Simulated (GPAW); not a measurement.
## N K ELNES/XANES of wurtzite (GaN)₁₋ₓ(AlN)ₓ at x = 0.125 from DFT

What does the N K edge look like in wurtzite (GaN)₁₋ₓ(AlN)ₓ at x = 0.125?

Calculated with GPAW 26.7.0; X-ray absorption from dipole matrix elements to empty bands, plane-wave PAW revPBE.

Report form: the programs' logs are mostly left out.

## 1. The structure

The cell holds 16 atoms: 7 Ga, 8 N and 1 Al. Cell: a = 6.359 Å, b = 5.507 Å, c = 5.160 Å, α = 90.0°, β = 90.0°, γ = 90.0°. 16-atom wurtzite cell, 1 of 8 Ga sites taken by Al at random, lattice constants typed for the ends and interpolated (Vegard).

As a file:

```xyz
16
Lattice="6.3587 0.0000 0.0000 0.0000 5.5068 0.0000 0.0000 0.0000 5.1596" Properties=species:S:1:pos:R:3 pbc="T T T"
Ga    0.0145    0.0261    0.0055
N     6.3446    1.8312    0.6232
Al    6.3468    1.8246    2.5667
N     0.0077    5.4978    3.2119
Ga    1.5974    2.7352    0.0151
N     1.5874    4.5842    0.6337
Ga    1.5886    4.5827    2.5871
N     1.5786    2.7536    3.2343
Ga    3.1661    0.0063    5.1411
N     3.1725    1.8443    0.6425
Ga    3.1793    1.8368    2.5784
N     3.1495    5.4744    3.2472
Ga    4.7777    2.7730    0.0119
N     4.7254    4.5962    0.6376
Ga    4.7735    4.5798    2.5806
N     4.7592    2.7590    3.2122
```

## 2. Relaxation

Bond lengths around the absorber set the edge shape, so the atoms are relaxed before any spectrum.

Input file relax.py:

```python
import numpy as np
from ase import Atoms
from ase.parallel import parprint, paropen
from gpaw import GPAW, PW, FermiDirac, Mixer, MixerDif, setup_paths
from ase.optimize import BFGS

atoms = Atoms('GaNAlNGaNGaNGaNGaNGaNGaN',
    cell=[[6.35875, 0, 0],
     [0, 5.506839, 0],
     [0, 0, 5.159625]],
    scaled_positions=[[0.002275, 0.004741, 0.001058],
     [0.997778, 0.332535, 0.120792],
     [0.998114, 0.331335, 0.497458],
     [0.001216, 0.99836, 0.622503],
     [0.251217, 0.496693, 0.002922],
     [0.249635, 0.83246, 0.122815],
     [0.249828, 0.832182, 0.501413],
     [0.24826, 0.500032, 0.626849],
     [0.497912, 0.001135, 0.996419],
     [0.498912, 0.33491, 0.124534],
     [0.499981, 0.333549, 0.49973],
     [0.495306, 0.994101, 0.62935],
     [0.751357, 0.503547, 0.002309],
     [0.743134, 0.834638, 0.123568],
     [0.750701, 0.831664, 0.500148],
     [0.748444, 0.501014, 0.622561]],
    pbc=True)
atoms.calc = GPAW(legacy_gpaw=True, mode=PW(500, force_complex_dtype=True), xc='revPBE', setups={},
    kpts={'size': (3, 3, 3), 'gamma': True}, occupations=FermiDirac(0.08),
    charge=0, mixer=Mixer(0.1, 5, 50), maxiter=150,
    convergence={'density': 0.0001, 'eigenstates': 1e-6}, txt='relax.txt')
steps = []
opt = BFGS(atoms, logfile='-')
opt.attach(lambda: steps.append([atoms.get_potential_energy(), float(np.linalg.norm(atoms.get_forces(), axis=1).max())]))
done = opt.run(fmax=0.05, steps=30)
out = dict(done=bool(done), steps=steps, frac=atoms.get_scaled_positions().tolist())
import json
with paropen('out.json', 'w') as f:
    json.dump(out, f)
```

Command:

```
$ OMP_NUM_THREADS=1 mpirun -n 4 gpaw python relax.py
```

The job ended after 58 s (4 MPI ranks of Intel Xeon 6975P-C (Granite Rapids), shared host; peak memory 0.28 GiB).

In 6 steps the energy fell by 370 meV (energies extrapolated to zero smearing) and the largest force to 0.049 eV/Å. Atom 2 (N; the text counts from 1, the script from 0) is among those that moved most, by 0.09 Å.

## 3. Ground state of the crystal

The ground state comes first: it tells whether the system has a gap, which decides how the excited electron is treated.

Input file scf.py:

```python
import numpy as np
from ase import Atoms
from ase.parallel import parprint, paropen
from gpaw import GPAW, PW, FermiDirac, Mixer, MixerDif, setup_paths
from gpaw.test import gen
setup_paths.insert(0, '.')
gen('N', name='nch1s', xcname='revPBE', corehole=(1, 0, 0), write_xml=True)
from gpaw.mpi import world
world.barrier()

atoms = Atoms('GaNAlNGaNGaNGaNGaNGaNGaN',
    cell=[[6.35875, 0, 0],
     [0, 5.506839, 0],
     [0, 0, 5.159625]],
    scaled_positions=[[0.9989122, 0.0040533, 0.9999622],
     [0.9990169, 0.3334391, 0.1386867],
     [0.9988728, 0.3322848, 0.5008647],
     [0.9991089, 0.0119111, 0.6201968],
     [0.246674, 0.4981979, 0.0003864],
     [0.2476861, 0.8326041, 0.1220135],
     [0.2462557, 0.8314015, 0.5016295],
     [0.2398871, 0.4932303, 0.6202925],
     [0.4985842, 0.000109, 0.0013613],
     [0.4995543, 0.3351638, 0.1222632],
     [0.4991476, 0.3340709, 0.5020053],
     [0.4987599, 0.9973629, 0.6226965],
     [0.7521078, 0.4992975, 0.0001192],
     [0.749653, 0.8334361, 0.1220048],
     [0.7516925, 0.8322362, 0.501455],
     [0.758095, 0.4940179, 0.6199115]],
    pbc=True)
atoms.calc = calc = GPAW(legacy_gpaw=True, mode=PW(500, force_complex_dtype=True), xc='revPBE', setups={1: 'nch1s'},
    kpts={'size': (3, 4, 4), 'gamma': True}, occupations=FermiDirac(0.05),
    charge=0, mixer=Mixer(0.1, 5, 50), maxiter=150,
    convergence={'density': 0.0001, 'eigenstates': 1e-6}, txt='scf.txt')
energy = atoms.get_potential_energy() + calc.get_reference_energy()
ef = calc.get_fermi_level()
out = dict(energy=energy, fermi=ef, forces=atoms.get_forces().tolist())
parprint(f'all-electron energy {energy:.4f} eV, Fermi level {ef:.4f} eV')
ev = np.array([[calc.get_eigenvalues(k, s) for k in range(len(calc.get_ibz_k_points()))] for s in range(calc.get_number_of_spins())])
out['homo'], out['lumo'], out['counts'] = ev[ev < ef].max(), ev[ev > ef].min(), sorted(set((ev < ef).sum((0, 2)).tolist()))
out['filled'] = (ev[:, 0] < ef).sum(1).tolist()
import json
with paropen('out.json', 'w') as f:
    json.dump(out, f)
```

Command:

```
$ OMP_NUM_THREADS=1 mpirun -n 4 gpaw python scf.py
```

Run time: 25 s. Hardware: 4 MPI ranks; peak memory 0.29 GiB.

The mesh shows a gap of 2.17 eV. The excited electron is kept all the same, so that all members of the series, with or without a gap, are treated alike.

## 4. Cell without a hole, the energy reference

The photon energy needs a difference of total energies, so the cell and mesh of the coming hole run are first run without a hole.

scf.py, as its differences from that of step 3:

```diff
@@ -32,3 +32,3 @@
 atoms.calc = calc = GPAW(legacy_gpaw=True, mode=PW(500, force_complex_dtype=True), xc='revPBE', setups={1: 'nch1s'},
-    kpts={'size': (3, 4, 4), 'gamma': True}, occupations=FermiDirac(0.05),
+    kpts={'size': (3, 3, 3), 'gamma': True}, occupations=FermiDirac(0.02),
     charge=0, mixer=Mixer(0.1, 5, 50), maxiter=150,
```

It took 17 s on 4 MPI ranks; peak memory 0.27 GiB; 65 s of CPU time.

Reference energy: -388782.965 eV with the cores included.

## 5. Spectrum with XCH, N atom 2

The holes are 5.2 Å apart. In GPAW the data set carries the hole's charge, so charge=0 means a charged cell and charge=-1 a neutral one. The excited electron is kept in the cell, where it fills the lowest empty states and screens the hole. After the field has converged, empty bands are computed with the density fixed and the dipole matrix elements are summed.

The absorber has 1 Al at 1.87 Å and 3 Ga at 1.95 Å (distorted tetrahedral).

Input file xas.py:

```python
import numpy as np
from ase import Atoms
from ase.parallel import parprint, paropen
from gpaw import GPAW, PW, FermiDirac, Mixer, MixerDif, setup_paths
from gpaw.test import gen
setup_paths.insert(0, '.')
gen('N', name='fch1s', xcname='revPBE', corehole=(1, 0, 1), write_xml=True)
from gpaw.mpi import world
world.barrier()

atoms = Atoms('GaNAlNGaNGaNGaNGaNGaNGaN',
    cell=[[6.35875, 0, 0],
     [0, 5.506839, 0],
     [0, 0, 5.159625]],
    scaled_positions=[[0.9989122, 0.0040533, 0.9999622],
     [0.9990169, 0.3334391, 0.1386867],
     [0.9988728, 0.3322848, 0.5008647],
     [0.9991089, 0.0119111, 0.6201968],
     [0.246674, 0.4981979, 0.0003864],
     [0.2476861, 0.8326041, 0.1220135],
     [0.2462557, 0.8314015, 0.5016295],
     [0.2398871, 0.4932303, 0.6202925],
     [0.4985842, 0.000109, 0.0013613],
     [0.4995543, 0.3351638, 0.1222632],
     [0.4991476, 0.3340709, 0.5020053],
     [0.4987599, 0.9973629, 0.6226965],
     [0.7521078, 0.4992975, 0.0001192],
     [0.749653, 0.8334361, 0.1220048],
     [0.7516925, 0.8322362, 0.501455],
     [0.758095, 0.4940179, 0.6199115]],
    pbc=True)
atoms.calc = calc = GPAW(legacy_gpaw=True, mode=PW(500, force_complex_dtype=True), xc='revPBE', setups={1: 'fch1s'},
    kpts={'size': (3, 3, 3), 'gamma': True}, occupations=FermiDirac(0.04),
    charge=-1, mixer=Mixer(0.1, 5, 50), maxiter=150,
    convergence={'density': 0.0001, 'eigenstates': 1e-6}, txt='scf.txt')
energy = atoms.get_potential_energy() + calc.get_reference_energy()
ef = calc.get_fermi_level()
out = dict(energy=energy, fermi=ef, forces=atoms.get_forces().tolist())
parprint(f'all-electron energy {energy:.4f} eV, Fermi level {ef:.4f} eV')
ev = np.array([[calc.get_eigenvalues(k, s) for k in range(len(calc.get_ibz_k_points()))] for s in range(calc.get_number_of_spins())])
out['homo'], out['lumo'], out['counts'] = ev[ev < ef].max(), ev[ev > ef].min(), sorted(set((ev < ef).sum((0, 2)).tolist()))
out['filled'] = (ev[:, 0] < ef).sum(1).tolist()

from ase.units import Ha
from gpaw.xas import dipole_matrix_elements
nb = int(calc.get_number_of_electrons() / 2) + 94
top, nb = nb, nb + 8 + nb // 12
nscf = calc.fixed_density(kpts={'size': (4, 4, 5), 'gamma': True}, nbands=nb,
    convergence={'bands': top, 'eigenstates': 5e-3}, maxiter=60, txt='nscf.txt')
cell = atoms.cell.array
ops = [cell.T @ U.T @ np.linalg.inv(cell.T) for U in nscf.wfs.kd.symmetry.op_scc]
filled = [32]  # bands filled in the ground state, by spin
E = np.arange(-6, 30, 0.1)
fwhm = np.interp(E, [4, 25], [0.9, 3.5])
Y, X, zero, highest = 0, 0, 1e9, 1e9
for spin in range(nscf.get_number_of_spins()):
    wfs = nscf.wfs
    mine = wfs.bd.get_slice()  # this rank's bands
    A = dipole_matrix_elements(wfs.setups[1])
    eps = np.zeros((wfs.kd.nibzkpts, nb))
    d = np.zeros((3, A.shape[1], wfs.kd.nibzkpts, nb), complex)
    for kpt in wfs.kpt_u:
        if kpt.s == spin and 1 in kpt.P_ani:
            eps[kpt.k, mine] = kpt.eps_n * Ha
            d[:, :, kpt.k, mine] = (kpt.weight * wfs.nspins / 2) ** 0.5 * np.inner(A, kpt.P_ani[1])
    world.sum(eps)
    world.sum(d)
    T = np.einsum('amkn,bmkn->abkn', d, d.conj()).real
    T = sum(np.einsum('ai,ijkn,bj->abkn', R, T, R) for R in ops) / len(ops)
    empty = np.ones_like(eps, bool) & (np.arange(nb) >= filled[spin])
    zero, highest = min(zero, eps[empty].min()), min(highest, eps[:, top - 1].min())
    lines = [(eps, T, empty)] if spin == 0 else lines + [(eps, T, empty)]
for eps, T, empty in lines:
    f = np.einsum('aakn->akn', T).reshape(3, -1)
    x = eps.ravel() - zero
    w = np.interp(x, E, fwhm) / 2.35482
    g = np.exp(-0.5 * ((E[:, None] - x) / w) ** 2) / (w * (2 * np.pi) ** 0.5)
    Y = Y + (f * empty.ravel()) @ g.T
    X = X + (f * ~empty.ravel()) @ g.T
out.update(E=E.round(2).tolist(), xas=Y.tolist(), xes=X.tolist(), zero=zero, valid=highest - zero, nk=len(eps), nb=nb)
for i in range(0, len(E), 10):
    parprint(f'{E[i]:7.2f}', *(f'{v:10.3e}' for v in Y[:, i]))
import json
with paropen('out.json', 'w') as f:
    json.dump(out, f)
```

Command:

```
$ OMP_NUM_THREADS=1 mpirun -n 4 gpaw python xas.py
```

The job ended after 72 s (4 MPI ranks; peak memory 0.48 GiB).

The N K spectrum, N atom 2, excited-electron core hole (neutral cell) (energy from the bottom of the conduction band, which holds the excited electron; intensity scaled to a mean of 1 over the first 20 eV):

| E (eV) | isotropic | ε ∥ x | ε ∥ y | ε ∥ z |
| --- | --- | --- | --- | --- |
| -2.0 | 0.00 | 0.00 | 0.00 | 0.00 |
| -1.0 | 0.00 | 0.00 | 0.00 | 0.00 |
| 0.0 | 0.00 | 0.00 | 0.00 | 0.01 |
| 1.0 | 0.10 | 0.11 | 0.09 | 0.11 |
| 2.0 | 0.51 | 0.55 | 0.34 | 0.63 |
| 3.0 | 1.60 | 1.83 | 1.77 | 1.20 |
| 4.0 | 1.91 | 2.24 | 2.27 | 1.22 |
| 5.0 | 2.53 | 2.83 | 3.33 | 1.43 |
| 6.0 | 2.34 | 2.78 | 2.56 | 1.70 |
| 7.0 | 1.40 | 1.38 | 1.39 | 1.43 |
| 8.0 | 1.59 | 1.25 | 1.14 | 2.38 |
| 9.0 | 1.35 | 0.85 | 0.88 | 2.31 |
| 10.0 | 1.02 | 1.03 | 1.05 | 0.98 |
| 11.0 | 0.91 | 1.13 | 1.12 | 0.47 |
| 12.0 | 0.68 | 0.82 | 0.80 | 0.43 |
| 13.0 | 0.44 | 0.44 | 0.43 | 0.46 |
| 14.0 | 0.33 | 0.28 | 0.28 | 0.44 |
| 15.0 | 0.36 | 0.31 | 0.31 | 0.44 |
| 16.0 | 0.46 | 0.42 | 0.43 | 0.52 |
| 17.0 | 0.55 | 0.48 | 0.51 | 0.65 |
| 18.0 | 0.65 | 0.58 | 0.59 | 0.78 |
| 19.0 | 0.79 | 0.76 | 0.75 | 0.86 |
| 20.0 | 0.89 | 0.90 | 0.89 | 0.88 |
| 21.0 | 0.99 | 1.00 | 1.00 | 0.96 |
| 22.0 | 1.05 | 1.02 | 1.02 | 1.12 |
| 23.0 | 1.00 | 0.91 | 0.90 | 1.19 |
| 24.0 | 0.87 | 0.75 | 0.76 | 1.12 |
| 25.0 | 0.78 | 0.66 | 0.68 | 0.99 |

Main maxima below 24 eV (height): 5.4 eV (2.82), 8.2 eV (1.61) and 22.1 eV (1.05). A K edge sees empty p states on the absorber.

The total-energy difference is 406.92 eV. One term is added: -7.82 eV, since the hole is spin-paired here and a spin-polarised one costs that much less in the free atom (computed apart). The photon energy is then 399.10 eV. The functional leaves an error of a few eV in such absolute values.

## 6. Reference energy of the cell

The absorbing element, whose data set is made anew, changes for the next run, so it gets a reference energy of its own.

scf.py, as its differences from that of step 4:

```diff
@@ -6,3 +6,3 @@
 setup_paths.insert(0, '.')
-gen('N', name='nch1s', xcname='revPBE', corehole=(1, 0, 0), write_xml=True)
+gen('Ga', name='nch1s', xcname='revPBE', corehole=(1, 0, 0), write_xml=True)
 from gpaw.mpi import world
@@ -31,3 +31,3 @@
     pbc=True)
-atoms.calc = calc = GPAW(legacy_gpaw=True, mode=PW(500, force_complex_dtype=True), xc='revPBE', setups={1: 'nch1s'},
+atoms.calc = calc = GPAW(legacy_gpaw=True, mode=PW(500, force_complex_dtype=True), xc='revPBE', setups={0: 'nch1s'},
     kpts={'size': (3, 3, 3), 'gamma': True}, occupations=FermiDirac(0.02),
```

Command:

```
$ OMP_NUM_THREADS=1 mpirun -n 4 gpaw python scf.py
```

Run time: 17 s. Hardware: 4 MPI ranks; peak memory 0.27 GiB.

Reference energy: -388782.966 eV with the cores included.

## 7. Spectrum with XCH, Ga atom 1

The holes are 5.2 Å apart. The excited electron is kept in the cell, where it fills the lowest empty states and screens the hole. After the field has converged, empty bands are computed with the density fixed and the dipole matrix elements are summed.

The absorber has 3 N at 1.95 Å and 1 N at 1.96 Å (tetrahedral).

xas.py, as its differences from that of step 5:

```diff
@@ -6,3 +6,3 @@
 setup_paths.insert(0, '.')
-gen('N', name='fch1s', xcname='revPBE', corehole=(1, 0, 1), write_xml=True)
+gen('Ga', name='fch1s', xcname='revPBE', corehole=(1, 0, 1), write_xml=True)
 from gpaw.mpi import world
@@ -31,3 +31,3 @@
     pbc=True)
-atoms.calc = calc = GPAW(legacy_gpaw=True, mode=PW(500, force_complex_dtype=True), xc='revPBE', setups={1: 'fch1s'},
+atoms.calc = calc = GPAW(legacy_gpaw=True, mode=PW(500, force_complex_dtype=True), xc='revPBE', setups={0: 'fch1s'},
     kpts={'size': (3, 3, 3), 'gamma': True}, occupations=FermiDirac(0.04),
@@ -53,3 +53,3 @@
 E = np.arange(-6, 30, 0.1)
-fwhm = np.interp(E, [4, 25], [0.9, 3.5])
+fwhm = np.interp(E, [4, 25], [1.82, 3.5])
 Y, X, zero, highest = 0, 0, 1e9, 1e9
@@ -58,3 +58,3 @@
     mine = wfs.bd.get_slice()  # this rank's bands
-    A = dipole_matrix_elements(wfs.setups[1])
+    A = dipole_matrix_elements(wfs.setups[0])
     eps = np.zeros((wfs.kd.nibzkpts, nb))
@@ -62,5 +62,5 @@
     for kpt in wfs.kpt_u:
-        if kpt.s == spin and 1 in kpt.P_ani:
+        if kpt.s == spin and 0 in kpt.P_ani:
             eps[kpt.k, mine] = kpt.eps_n * Ha
-            d[:, :, kpt.k, mine] = (kpt.weight * wfs.nspins / 2) ** 0.5 * np.inner(A, kpt.P_ani[1])
+            d[:, :, kpt.k, mine] = (kpt.weight * wfs.nspins / 2) ** 0.5 * np.inner(A, kpt.P_ani[0])
     world.sum(eps)
```

Command:

```
$ OMP_NUM_THREADS=1 mpirun -n 4 gpaw python xas.py
```

The job ended after 73 s (4 MPI ranks; peak memory 0.48 GiB).

The Ga K spectrum, Ga atom 1, excited-electron core hole (neutral cell) (energy from the bottom of the conduction band, which holds the excited electron; intensity scaled to a mean of 1 over the first 20 eV):

| E (eV) | isotropic | ε ∥ x | ε ∥ y | ε ∥ z |
| --- | --- | --- | --- | --- |
| -2.0 | 0.00 | 0.00 | 0.00 | 0.00 |
| -1.5 | 0.00 | 0.00 | 0.00 | 0.00 |
| -1.0 | 0.00 | 0.00 | 0.00 | 0.00 |
| -0.5 | 0.00 | 0.00 | 0.00 | 0.00 |
| 0.0 | 0.01 | 0.00 | 0.00 | 0.01 |
| 0.5 | 0.02 | 0.02 | 0.02 | 0.02 |
| 1.0 | 0.08 | 0.08 | 0.07 | 0.07 |
| 1.5 | 0.21 | 0.24 | 0.21 | 0.19 |
| 2.0 | 0.46 | 0.53 | 0.46 | 0.40 |
| 2.5 | 0.79 | 0.88 | 0.80 | 0.69 |
| 3.0 | 1.07 | 1.15 | 1.09 | 0.98 |
| 3.5 | 1.18 | 1.20 | 1.20 | 1.15 |
| 4.0 | 1.16 | 1.09 | 1.15 | 1.23 |
| 4.5 | 1.10 | 0.93 | 1.06 | 1.30 |
| 5.0 | 1.12 | 0.87 | 1.03 | 1.45 |
| 5.5 | 1.22 | 0.95 | 1.09 | 1.63 |
| 6.0 | 1.37 | 1.11 | 1.22 | 1.78 |
| 6.5 | 1.56 | 1.37 | 1.43 | 1.89 |
| 7.0 | 1.79 | 1.74 | 1.70 | 1.92 |
| 7.5 | 1.97 | 2.13 | 2.01 | 1.78 |
| 8.0 | 2.02 | 2.35 | 2.22 | 1.48 |
| 8.5 | 1.86 | 2.27 | 2.18 | 1.14 |
| 9.0 | 1.60 | 1.98 | 1.90 | 0.91 |
| 9.5 | 1.33 | 1.61 | 1.53 | 0.86 |
| 10.0 | 1.16 | 1.30 | 1.24 | 0.95 |
| 10.5 | 1.10 | 1.11 | 1.08 | 1.12 |
| 11.0 | 1.08 | 0.98 | 1.02 | 1.25 |
| 11.5 | 1.05 | 0.89 | 0.97 | 1.28 |
| 12.0 | 0.98 | 0.81 | 0.90 | 1.22 |
| 12.5 | 0.87 | 0.71 | 0.80 | 1.09 |
| 13.0 | 0.75 | 0.62 | 0.69 | 0.95 |
| 13.5 | 0.66 | 0.55 | 0.60 | 0.84 |
| 14.0 | 0.61 | 0.51 | 0.54 | 0.78 |
| 14.5 | 0.60 | 0.50 | 0.54 | 0.76 |
| 15.0 | 0.62 | 0.53 | 0.56 | 0.77 |
| 15.5 | 0.67 | 0.58 | 0.61 | 0.81 |
| 16.0 | 0.73 | 0.64 | 0.67 | 0.87 |
| 16.5 | 0.79 | 0.71 | 0.72 | 0.93 |
| 17.0 | 0.85 | 0.78 | 0.77 | 1.00 |
| 17.5 | 0.91 | 0.86 | 0.83 | 1.04 |
| 18.0 | 0.96 | 0.94 | 0.90 | 1.05 |
| 18.5 | 1.00 | 1.01 | 0.97 | 1.01 |
| 19.0 | 1.00 | 1.06 | 1.02 | 0.93 |
| 19.5 | 0.99 | 1.08 | 1.05 | 0.84 |
| 20.0 | 0.96 | 1.07 | 1.05 | 0.76 |
| 20.5 | 0.93 | 1.04 | 1.04 | 0.70 |
| 21.0 | 0.90 | 1.01 | 1.00 | 0.68 |
| 21.5 | 0.87 | 0.98 | 0.97 | 0.67 |
| 22.0 | 0.84 | 0.94 | 0.92 | 0.67 |
| 22.5 | 0.81 | 0.89 | 0.88 | 0.66 |
| 23.0 | 0.78 | 0.85 | 0.84 | 0.66 |
| 23.5 | 0.77 | 0.81 | 0.80 | 0.69 |
| 24.0 | 0.76 | 0.77 | 0.77 | 0.73 |
| 24.5 | 0.76 | 0.75 | 0.75 | 0.79 |
| 25.0 | 0.78 | 0.73 | 0.74 | 0.86 |

Main maxima below 24 eV (height): 3.6 eV (1.19), 7.8 eV (2.02) and 19.0 eV (1.00). 

The energy difference (zero at 10403 eV) isn't read as a photon energy: for so heavy an absorber the terms left out (the hole's spin, the functional's error) amount to tens of eV or more.

## 8. Outcome

```json
{
  "absorber and edge": "N K, atom 2 of the ground-state input (counted from 1)",
  "surroundings": "1 Al at 1.87 Å and 3 Ga at 1.95 Å (distorted tetrahedral)",
  "highest intensity below 16 eV": "5.4 eV above the zero, height 2.82",
  "photon energy of the zero, with the added terms": "399.1 eV (raw 406.9 eV; uncertain by a few eV)"
}
```

In words: The N K edge of atom 2, with 1 Al at 1.87 Å and 3 Ga at 1.95 Å (distorted tetrahedral), has its highest intensity of the first 16 eV at 5.4 eV above the zero, near 404 eV in photon energy (uncertain by a few eV), 2.8 times the mean level of the first 20 eV (Gaussian full width 0.9 eV up to 4 eV, rising linearly to 3.5 eV at 25 eV). At the N K edge of atom 2 polarisation matters most near 5.0 eV, where the curves differ by 1.9 on this scale. The holes are only 5.2 Å apart, so the shape is probably not converged with cell size; no larger cell was run here. The mesh is coarse (0.29 Å⁻¹ between points), so small maxima may be mesh ripples.

[Logs are printed without paths, hosts, clocks, repeated set-up lines and the standing remarks that a program may print on its own settings, such as how far it seeks lower states.]

[Hosts, paths, dates, database ids (printed as entryN), source tags and the programs' standing remarks are cut or masked in the printed files.]

[Lists of maxima count a maximum above −3 eV only where it reaches 4 % of the highest in the window and stands out from its surroundings by 2 % of it (1.5 % where it reaches 55 %); shoulders and weaker maxima are passed over, and of the rest the first, up to two pre-edge ones and the few strongest are named.]
